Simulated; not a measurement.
## Dielectric response of LiBr (001) films

Wanted: ε of rocksalt LiBr (001) by finite fields on slabs, and the band edges against the vacuum where run.

Calculated with an electronic-structure code; plane-wave DFT, PBE, built-in PAW (set soft_1); PAW set soft_1, in the first sound run; inputs show where later runs differ.

## (1) The structure

The cell holds 6 atoms: 3 Li and 3 Br. Cell: a = 3.889 Å, b = 3.889 Å, c = 23.500 Å, α = 90.0°, β = 90.0°, γ = 90.0°. It derives from LiBr (rocksalt LiBr). Vacuum lies along c.

## (2) Relaxation, 6 atoms, units 3

The structure is relaxed first, because levels and dipoles at a surface follow the positions of the outer atoms.

Contents of input.yaml:

```yaml
crystal:
  lattice:
    - [3.8890873, 0.0, 0.0]
    - [0.0, 3.8890873, 0.0]
    - [0.0, 0.0, 23.5]
  atoms:
    - { symbol: Li, position: [0.5, 0.5, 0.3829787234] }
    - { symbol: Br, position: [0.0, 0.0, 0.3829787234] }
    - { symbol: Li, position: [0.0, 0.0, 0.5] }
    - { symbol: Br, position: [0.5, 0.5, 0.5] }
    - { symbol: Li, position: [0.5, 0.5, 0.6170212766] }
    - { symbol: Br, position: [0.0, 0.0, 0.6170212766] }
kpoints:
  mp_grid: { grid: [8, 8, 1] }
hamiltonian:
  xc: pbe
  pseudopotentials: { kind: paw, paw: { folder: soft_1 } }
scf:
  occupations: { method: fixed }
  convergence: { dr2_threshold: 1.0e-09 }
efield:
  axis: 3
  dipole_correction: true
  ramp_position: 0.97
  ramp_width: 0.06
relax:
  f_tol: 0.003
  max_steps: 100
output:
  write_potential: true
  write_density: true
  volumetric_format: npy
```

On the command line:

```bash
$ dft run input.yaml --threads 4 --pin off --max-ram 8192MiB --backend cpu --events-out ev --progress --plain --runs-dir out
```

Numbers of over 12 decimals in the logs are rounded to 6 here.

Output:

```text
Engine: dft, aarch64-unknown-linux-gnu
Pseudopotentials: kind: paw
Pseudopotential: Li, paw, valence charge 3, recommended cutoff 420 eV (normal), soft_1/Li.paw
Pseudopotential: Br, paw, valence charge 7, recommended cutoff 420 eV (normal), soft_1/Br.paw
Functional definition: PBE
  parameter kappa = 0.804
  parameter beta = 0.066725
  exchange = pbe_x(kappa = kappa, mu = beta*pi^2/3)
  correlation = pbe_c(beta = beta)
Crystal: 6 atoms, lattice volume = 355.438 Å³
Basis set: ecut = 420 eV, 7015 PW (Γ), exchange–correlation on 54×54×320 points (8 copies of the dense FFT grid, shifted against one another)
Bands: 21, of which v1, the nominal top of the filled ones, is band 15 counted from 1 (14 counted from 0)
Symmetry: 8 space group operations
k-points: 15 of 64
Non-local potential: Li, projectors of the file, l = 0: 3, l = 1: 2, l = 2: 1
Non-local potential: Br, projectors of the file, l = 0: 2, l = 1: 2, l = 2: 2
PAW form: soft (Blöchl's): semilocal exchange-correlation on the pseudo side does not see the compensation charge
PAW one-centre angular grid: Li, 110 points (default); XC on 96 Gauss nodes
PAW one-centre angular grid: Br, 110 points (default); XC on 64 Gauss nodes
Initial density: superposition of atomic densities (neutral atoms: chi_scale 0, normalization atom)
Initial wavefunctions: pseudopotential atomic-orbital guess
Functional: x = pbe(κ = 0.804, μ = 0.219515), c = pbe(β = 0.066725)
SCF iter   1: F=—  HF=-8973.017496 eV  |F-HF|=—  |Δ(HF+E_count)|=         —  Δρ=1.07e-2  dr2=1.30e0  ethr=3.10e-3  p=0.000 e·Å  D=1.12e-14 V/Å  ΔV_dip=-0.00 eV  dr2_dipole=1.51e-9  V_vac-E_F(+/−)=8.79/8.79 eV  ⟨swp⟩=5.3  Hψ=1465  notcnv=0  defer=50
efield: sawtooth ramp at fractional position 0.9700 (set: `efield.ramp_position`, or a place that a band, a saddle search or an elastic batch's reference lends), width 0.0600; the density the first Hamiltonian is built on has a dipole p = 0.000 e·Å; the dipole correction subtracts the counter field D = 1.12e-14 V/Å, which shifts the + side's vacuum level by -0.00 eV against the − side's; the planar-averaged density in the ramp window peaks in size at 5.6e-7 e/Å³
preconditioner: auto → Resta (q_TF=auto, 1.807 Å⁻¹)  ε∞=1.7  [insulator: Δε(μ)=5.286 eV  Ē_g=11.654 eV  n_scr=40 (ndim 8)  ℏωp=9.6 eV  f_vac=0.561  ε∞_Penn≈1.7  vacuum switching on, ρ_ref=9.9e-3 e/Å³]
SCF iter   2: F=—  HF=-8972.650525 eV  |F-HF|=—  |Δ(HF+E_count)|=   3.67e-1  Δρ=4.57e-3  dr2=1.37e-1  ethr=3.10e-3  p=0.000 e·Å  D=1.22e-5 V/Å  ΔV_dip=-0.00 eV  dr2_dipole=1.62e-9  V_vac-E_F(+/−)=7.01/7.01 eV  ⟨swp⟩=2.5  Hψ=599  notcnv=0  defer=54
density mixer auto → msr1: gapped (density of states about μ 0.00 of a free-electron gas's, 40 screened modes)
SCF iter   3: F=—  HF=-8972.661584 eV  |F-HF|=—  |Δ(HF+E_count)|=   1.11e-2  Δρ=1.91e-3  dr2=1.68e-2  ethr=4.55e-4  p=-0.000 e·Å  D=-7.39e-6 V/Å  ΔV_dip=0.00 eV  dr2_dipole=8.08e-10  V_vac-E_F(+/−)=6.44/6.44 eV  ⟨swp⟩=2.9  Hψ=481  notcnv=0  defer=59
SCF iter   4: F=—  HF=-8972.670399 eV  |F-HF|=—  |Δ(HF+E_count)|=   8.81e-3  Δρ=3.74e-4  dr2=1.44e-3  ethr=5.61e-5  p=0.000 e·Å  D=9.95e-6 V/Å  ΔV_dip=-0.00 eV  dr2_dipole=1.50e-9  V_vac-E_F(+/−)=6.15/6.15 eV  ⟨swp⟩=2.9  Hψ=498  notcnv=0  defer=59
SCF iter   5: F=—  HF=-8972.670543 eV  |F-HF|=—  |Δ(HF+E_count)|=   1.44e-4  Δρ=1.00e-4  dr2=2.34e-5  ethr=4.80e-6  p=-0.000 e·Å  D=-2.91e-6 V/Å  ΔV_dip=0.00 eV  dr2_dipole=1.22e-10  V_vac-E_F(+/−)=6.15/6.15 eV  ⟨swp⟩=2.5  Hψ=523  notcnv=0  defer=60
SCF iter   6: F=—  HF=-8972.670592 eV  |F-HF|=—  |Δ(HF+E_count)|=   4.84e-5  Δρ=1.64e-5  dr2=1.08e-6  ethr=7.79e-8  p=0.000 e·Å  D=4.48e-6 V/Å  ΔV_dip=-0.00 eV  dr2_dipole=3.01e-10  V_vac-E_F(+/−)=6.15/6.15 eV  ⟨swp⟩=2.0  Hψ=510  notcnv=0  defer=60
SCF iter   7: F=—  HF=-8972.670474 eV  |F-HF|=—  |Δ(HF+E_count)|=   1.17e-4  Δρ=3.10e-6  dr2=5.33e-8  ethr=3.61e-9  p=-0.000 e·Å  D=-4.96e-6 V/Å  ΔV_dip=0.00 eV  dr2_dipole=3.69e-10  V_vac-E_F(+/−)=6.15/6.15 eV  ⟨swp⟩=2.0  Hψ=474  notcnv=0  defer=55
SCF iter   8: F=—  HF=-8972.670475 eV  |F-HF|=—  |Δ(HF+E_count)|=   1.98e-8  Δρ=9.06e-7  dr2=4.23e-9  ethr=1.78e-10  p=0.000 e·Å  D=2.73e-6 V/Å  ΔV_dip=-0.00 eV  dr2_dipole=1.12e-10  V_vac-E_F(+/−)=6.15/6.15 eV  ⟨swp⟩=2.2  Hψ=456  notcnv=0  defer=55
SCF iter   9: F=-8972.670475 eV  HF=-8972.670475 eV  |F-HF|=4.78e-10  |Δ(HF+E_count)|=   2.23e-9  Δρ=1.97e-7  dr2=6.47e-10  ethr=3.33e-12  p=-0.000 e·Å  D=-3.48e-6 V/Å  ΔV_dip=0.00 eV  dr2_dipole=1.84e-10  V_vac-E_F(+/−)=6.15/6.15 eV  ⟨swp⟩=8.1  Hψ=1732  notcnv=0
SCF 1 converged in 9 iterations: F = -8972.670475 eV  dr2 = 6.47e-10
  greatest PAW one-centre occupation: 1.000 electrons in one spin orbital (limit 2), on the Li atom at site 0 (counted from 0), in its partial waves of l = 0
relax step   1: F+E_penalty+E_count = -8972.67047452 eV  Δ(F+E_penalty+E_count) = +0.000e0 eV  max|allowed force component| = 2.854e-1 eV/Å  Δτ_max = 0.0000 Å  (9 SCF iters, accepted)
Initial density: handed on by an earlier stage of this run
Initial wavefunctions: those handed on with the density
iter 1 solved again at ethr=6.23e-4 eV; its pass at ethr=3.10e-3 eV (dr2=1.87e-1 eV) is discarded
SCF iter   1: F=—  HF=-8972.735532 eV  |F-HF|=—  |Δ(HF+E_count)|=         —  Δρ=2.24e-3  dr2=1.82e-1  ethr=6.23e-4  p=-0.000 e·Å  D=-3.48e-6 V/Å  ΔV_dip=0.00 eV  dr2_dipole=8.54e-10  V_vac-E_F(+/−)=6.21/6.21 eV  ⟨swp⟩=1.1  Hψ=1439  notcnv=0  defer=35
efield: sawtooth ramp at fractional position 0.9700 (set: `efield.ramp_position`, or a place that a band, a saddle search or an elastic batch's reference lends), width 0.0600; the density the first Hamiltonian is built on has a dipole p = -0.000 e·Å; the dipole correction subtracts the counter field D = -3.48e-6 V/Å, which shifts the + side's vacuum level by +0.00 eV against the − side's; the planar-averaged density in the ramp window peaks in size at 3.3e-7 e/Å³
preconditioner: auto → Resta (q_TF=auto, 1.807 Å⁻¹)  ε∞=1.8  [insulator: Δε(μ)=4.815 eV  Ē_g=11.044 eV  n_scr=40 (ndim 8)  ℏωp=9.6 eV  f_vac=0.600  ε∞_Penn≈1.8  vacuum switching on, ρ_ref=8.8e-3 e/Å³]
SCF iter   2: F=—  HF=-8972.688927 eV  |F-HF|=—  |Δ(HF+E_count)|=   4.66e-2  Δρ=1.28e-3  dr2=1.15e-2  ethr=6.08e-4  p=0.000 e·Å  D=5.15e-6 V/Å  ΔV_dip=-0.00 eV  dr2_dipole=7.84e-12  V_vac-E_F(+/−)=6.60/6.60 eV  ⟨swp⟩=2.9  Hψ=442  notcnv=0  defer=58  κ⁻¹=1.0e0(r=1)
density mixer auto → broyden: gapped, where msr1 would fit the directions that read negative (density of states about μ 0.00 of a free-electron gas's, 40 screened modes)
[...]
SCF iter   3: F=—  HF=-8972.729330 eV  |F-HF|=—  |Δ(HF+E_count)|=   6.67e-4  Δρ=2.58e-4  dr2=4.26e-4  ethr=7.40e-6  p=0.000 e·Å  D=1.68e-6 V/Å  ΔV_dip=-0.00 eV  dr2_dipole=5.29e-13  V_vac-E_F(+/−)=6.63/6.63 eV  ⟨swp⟩=2.3  Hψ=456  notcnv=0  defer=60  κ⁻¹=1.3e-2(r=2)
SCF iter   4: F=—  HF=-8972.729237 eV  |F-HF|=—  |Δ(HF+E_count)|=   9.24e-5  Δρ=6.67e-5  dr2=1.16e-5  ethr=1.42e-6  p=0.000 e·Å  D=1.32e-6 V/Å  ΔV_dip=-0.00 eV  dr2_dipole=1.67e-13  V_vac-E_F(+/−)=6.60/6.60 eV  ⟨swp⟩=2.0  Hψ=491  notcnv=0  defer=60  κ⁻¹=9.4e-5(r=3)
SCF iter   5: F=—  HF=-8972.729246 eV  |F-HF|=—  |Δ(HF+E_count)|=   9.00e-6  Δρ=7.57e-6  dr2=2.12e-7  ethr=3.86e-8  p=0.000 e·Å  D=1.56e-6 V/Å  ΔV_dip=-0.00 eV  dr2_dipole=1.82e-13  V_vac-E_F(+/−)=6.60/6.60 eV  ⟨swp⟩=2.5  Hψ=463  notcnv=0  defer=56  κ⁻¹=3.9e-6(r=4)
SCF iter   6: F=—  HF=-8972.729125 eV  |F-HF|=—  |Δ(HF+E_count)|=   1.21e-4  Δρ=2.60e-6  dr2=1.76e-8  ethr=7.06e-10  p=0.000 e·Å  D=1.42e-6 V/Å  ΔV_dip=-0.00 eV  dr2_dipole=4.21e-15  V_vac-E_F(+/−)=6.60/6.60 eV  ⟨swp⟩=2.2  Hψ=476  notcnv=0  defer=33  κ⁻¹=6.1e-7(r=5)
SCF iter   7: F=—  HF=-8972.729125 eV  |F-HF|=—  |Δ(HF+E_count)|=   2.59e-8  Δρ=8.25e-7  dr2=1.52e-9  ethr=5.85e-11  p=0.000 e·Å  D=1.44e-6 V/Å  ΔV_dip=-0.00 eV  dr2_dipole=6.83e-16  V_vac-E_F(+/−)=6.60/6.60 eV  ⟨swp⟩=2.0  Hψ=419  notcnv=0  defer=33  κ⁻¹=4.6e-8(r=6)
SCF iter   8: F=-8972.729125 eV  HF=-8972.729125 eV  |F-HF|=1.64e-10  |Δ(HF+E_count)|=   3.24e-9  Δρ=1.17e-7  dr2=3.11e-11  ethr=3.33e-12  p=0.000 e·Å  D=1.45e-6 V/Å  ΔV_dip=-0.00 eV  dr2_dipole=3.42e-16  V_vac-E_F(+/−)=6.60/6.60 eV  ⟨swp⟩=8.0  Hψ=1658  notcnv=0
SCF 3 converged in 8 iterations: F = -8972.729125 eV  dr2 = 3.11e-11
relax step   3: F+E_penalty+E_count = -8972.72912532 eV  Δ(F+E_penalty+E_count) = -4.174e-2 eV  max|allowed force component| = 1.077e-2 eV/Å  Δτ_max = 0.1219 Å  (8 SCF iters, accepted)
[...]
relax step   4: F+E_penalty+E_count = -8972.72921469 eV  Δ(F+E_penalty+E_count) = -8.938e-5 eV  max|allowed force component| = 3.596e-3 eV/Å  Δτ_max = 0.0051 Å  (5 SCF iters, accepted)
SCF iter   1: F=—  HF=-8972.729363 eV  |F-HF|=—  |Δ(HF+E_count)|=         —  Δρ=6.03e-5  dr2=4.04e-5  ethr=2.14e-6  p=0.000 e·Å  D=2.21e-7 V/Å  ΔV_dip=-0.00 eV  dr2_dipole=2.13e-12  V_vac-E_F(+/−)=6.60/6.60 eV  ⟨swp⟩=3.0  Hψ=748  notcnv=0  defer=60
efield: sawtooth ramp at fractional position 0.9700 (set: `efield.ramp_position`, or a place that a band, a saddle search or an elastic batch's reference lends), width 0.0600; the density the first Hamiltonian is built on has a dipole p = 0.000 e·Å; the dipole correction subtracts the counter field D = 2.21e-7 V/Å, which shifts the + side's vacuum level by -0.00 eV against the − side's; the planar-averaged density in the ramp window peaks in size at 2.4e-7 e/Å³
preconditioner: auto → Resta (q_TF=auto, 1.807 Å⁻¹)  ε∞=1.8  [insulator: Δε(μ)=4.823 eV  Ē_g=11.108 eV  n_scr=40 (ndim 8)  ℏωp=9.6 eV  f_vac=0.598  ε∞_Penn≈1.8  vacuum switching on, ρ_ref=8.9e-3 e/Å³]
SCF iter   2: F=—  HF=-8972.729359 eV  |F-HF|=—  |Δ(HF+E_count)|=   4.11e-6  Δρ=2.53e-5  dr2=2.06e-6  ethr=1.35e-7  p=-0.000 e·Å  D=-2.18e-7 V/Å  ΔV_dip=0.00 eV  dr2_dipole=1.96e-16  V_vac-E_F(+/−)=6.61/6.61 eV  ⟨swp⟩=2.0  Hψ=511  notcnv=0  defer=55  κ⁻¹=1.0e0(r=1)
density mixer auto → broyden: gapped, where msr1 would fit the directions that read negative (density of states about μ 0.00 of a free-electron gas's, 40 screened modes)
SCF iter   3: F=—  HF=-8972.729240 eV  |F-HF|=—  |Δ(HF+E_count)|=   1.19e-4  Δρ=1.22e-5  dr2=5.32e-7  ethr=6.88e-9  p=-0.000 e·Å  D=-2.19e-7 V/Å  ΔV_dip=0.00 eV  dr2_dipole=1.08e-16  V_vac-E_F(+/−)=6.61/6.61 eV  ⟨swp⟩=1.7  Hψ=359  notcnv=0  defer=18  κ⁻¹=1.6e-2(r=2)
SCF iter   4: F=—  HF=-8972.729240 eV  |F-HF|=—  |Δ(HF+E_count)|=   1.44e-7  Δρ=1.89e-6  dr2=1.22e-8  ethr=1.77e-9  p=-0.000 e·Å  D=-2.32e-7 V/Å  ΔV_dip=0.00 eV  dr2_dipole=1.43e-14  V_vac-E_F(+/−)=6.60/6.60 eV  ⟨swp⟩=2.6  Hψ=489  notcnv=0  defer=20  κ⁻¹=4.0e-4(r=3)
SCF iter   5: F=-8972.729240 eV  HF=-8972.729240 eV  |F-HF|=1.24e-9  |Δ(HF+E_count)|=   9.21e-9  Δρ=5.03e-7  dr2=6.87e-10  ethr=3.33e-12  p=-0.000 e·Å  D=-2.87e-7 V/Å  ΔV_dip=0.00 eV  dr2_dipole=3.37e-14  V_vac-E_F(+/−)=6.60/6.60 eV  ⟨swp⟩=8.0  Hψ=1748  notcnv=0
SCF 5 converged in 5 iterations: F = -8972.729240 eV  dr2 = 6.87e-10
  greatest PAW one-centre occupation: 1.000 electrons in one spin orbital (limit 2), on the Li atom at site 4 (counted from 0), in its partial waves of l = 0
relax step   5: F+E_penalty+E_count = -8972.72923991 eV  Δ(F+E_penalty+E_count) = -2.522e-5 eV  max|allowed force component| = 3.075e-4 eV/Å  Δτ_max = 0.0038 Å  (5 SCF iters, accepted)
NSCF: frozen V_eff on 15 k-points
the band table was solved once a step of the walk had ended and its energy, with any forces and stress, was formed, with the checks that follow a solve (2805 applications of the Hamiltonian). They found nothing against the state; the energy, forces and stress were not computed again (output.eigenvalues in the input reference)
SCF converged after 5 iterations
Stability not checked: this state was not tested for a lower state beside it, because the mixer in use, unlike msr1, does not test its closes by its own steps (another_mixer; see scf.mixing.algorithm and scf.lower_state_search)
Free energy (F): -8972.729240 eV
Harris-Foulkes:  -8972.729240 eV  (|F-HF|=1.24e-9)
Internal energy: -8972.729240 eV  (E = F + TS)
E sigma→0 (E₀):  -8972.729240 eV
Fermi energy:    -3.560424 eV
Dipole field:    D = -0.000000 V/Å  (p = -0.000000 e·Å, saw-weighted, corrected)
Work function:   Φ+ = 6.6046 eV   Φ− = 6.6046 eV
Levels:          The Fermi level and band energies are counted from a zero that moves with the ramp; work functions are not
--- Per-component energies (eV) ---
  E_band       = -471.739166
  E_kinetic    = 443.943208
  E_local      = -10145.162879  (includes V_loc(G=0)·N_el)
  E_nonlocal   = 94.672573
  E_hartree    = 4782.789096
  E_xc         = -619.025258
  E_vxc        = -363.062669  (∫ρ·V_xc dr)
  E_paw        = -7012.858606  (= ΣΔE_a)
  E_vpaw       = -67.707699  (= ΣTr[D̂ρ^β])
  E_aug_tail   = 0.000767  (compensation charges beyond the density's cutoff)
  E_efield     = 0.000000  (sawtooth field / dipole correction)
  E_vefield    = 0.000000  (∫n·V_field dr)
  E_ewald      = 3482.911859
  E_smearing   = -0.000000  (= −TS)
  E_closure    = -0.000000  (closes the sum)
  Σ components = -8972.729240   (vs F -8972.729240, Δ=0.00e0)
--- Forces (eV/Å), atoms counted from 1 ---
  atom   1  Li    -0.00000000     0.00000000    -0.00030573
  atom   2  Br     0.00000000     0.00000000     0.00011125
  atom   3  Li     0.00000000     0.00000000     0.00000154
  atom   4  Br    -0.00000000     0.00000000    -0.00000158
  atom   5  Li     0.00000000    -0.00000000     0.00030748
  atom   6  Br    -0.00000000     0.00000000    -0.00011299
  max |Σ_I F_I| component: 3.33e-8 eV/Å
--- Band table (eV; the first three rows and the last of 15) ---
  k-point 0: bands = [... 11 lower, -3.9125, -3.8961, -3.6665, -3.6665, 1.2630, 1.8055, 2.9019, 3.0211, ... 2 higher]
  k-point 1: bands = [... 11 lower, -3.9535, -3.8650, -3.7667, -3.6431, 1.5800, 1.9263, 2.9992, 3.1694, ... 2 higher]
  k-point 2: bands = [... 11 lower, -4.0801, -3.8487, -3.7451, -3.5945, 2.1353, 2.2426, 2.8577, 3.4926, ... 2 higher]
  k-point 14: bands = [... 11 lower, -4.9574, -4.9574, -4.1001, -4.0895, 2.7642, 3.1290, 3.2940, 3.9639, ... 2 higher]
--- Relaxed structure (5 steps of the walk, 5 accepted, 0 SCFs on fresh bases) ---
  F+E_penalty+E_count = -8972.72923991 eV   max|allowed force component| = 3.075e-4 eV/Å
  atoms:
    - { symbol: Li, position: [0.5, 0.5, 0.389028] }
    - { symbol: Br, position: [-3.0595827685428017e-18, 0, 0.380373] }
    - { symbol: Li, position: [0, 0, 0.500000] }
    - { symbol: Br, position: [0.5, 0.5, 0.500000] }
    - { symbol: Li, position: [0.5, 0.5, 0.610972] }
    - { symbol: Br, position: [3.0596078735612707e-18, 0, 0.619627] }
```

It took 12 s on 4 threads of Arm Neoverse V1, shared host; peak memory 0.57 GiB.

Relaxation path:

| step | energy less that of the first step (eV) | largest force component (eV/Å) |
| --- | --- | --- |
| 1 | 0.0000 | 0.2854 |
| 2 | -0.0169 | 0.2606 |
| 3 | -0.0586 | 0.0108 |
| 4 | -0.0587 | 0.0036 |
| 5 | -0.0588 | 0.0003 |

The run keeps the 8 symmetry operations that it works with, so distortions that break them were not tested.

The atoms that moved most (Å):

| atom | dx | dy | dz | length |
| --- | --- | --- | --- | --- |
| Li1 | 0.000 | 0.000 | 0.142 | 0.142 |
| Li5 | 0.000 | 0.000 | -0.142 | 0.142 |
| Br6 | 0.000 | 0.000 | 0.061 | 0.061 |
| Br2 | 0.000 | 0.000 | -0.061 | 0.061 |

Final coordinates:

```xyz
6
Lattice="3.8891 0.0000 0.0000 0.0000 3.8891 0.0000 0.0000 0.0000 23.5000" Properties=species:S:1:pos:R:3
Li    1.9445    1.9445    9.1421
Br    0.0000    0.0000    8.9388
Li    0.0000    0.0000   11.7500
Br    1.9445    1.9445   11.7500
Li    1.9445    1.9445   14.3579
Br    0.0000    0.0000   14.5612
```

This step gave:

* gap on the k-mesh: 4.823 eV
* dipole along the normal: -2.00e-7 e·Å
* ionisation energy, upper face: 6.605 eV
* electron affinity, upper face: 1.781 eV

Running mean over 2.75 Å of the planar mean; the ramp of the sawtooth is left out. Electron's electrostatic potential energy less the highest filled level against z:

z (Å), electron's electrostatic potential energy less the highest filled level (eV) and a bar from the least value:
```
        3       6.60 ##############################
        4       6.60 ##############################
        5       6.60 ##############################
        6       6.56 ##############################
        7       5.69 ##########################
        8       1.30 ########
        9      -0.28 #
       10      -0.37 #
       11      -0.51 
       12      -0.54 
       13      -0.46 
       14      -0.35 #
       15       0.04 ##
       16       3.74 ##################
       17       6.40 #############################
       18       6.59 ##############################
       19       6.60 ##############################
       20       6.60 ##############################
```

The relaxation took 5 steps and lowered the energy by 0.059 eV; the largest force on the free atoms ends at 3.1e-4 eV/Å.

The gap is 4.82 eV, with the valence edge 6.60 eV and the conduction edge 1.78 eV under the upper vacuum level.

[end of part 1 of 5]

[Logs are printed without paths, hosts, clocks, repeated set-up lines and the standing remarks that a program may print on its own settings, such as how far it seeks lower states.]

[Hosts, paths, dates, database ids (printed as entryN), source tags and the programs' standing remarks are cut or masked in the printed files.]

[Maps of the electrostatic potential energy from the program leave out the sawtooth potential of an applied field or a dipole correction, so their vacuum need not be flat; planar profiles and work functions include it.]
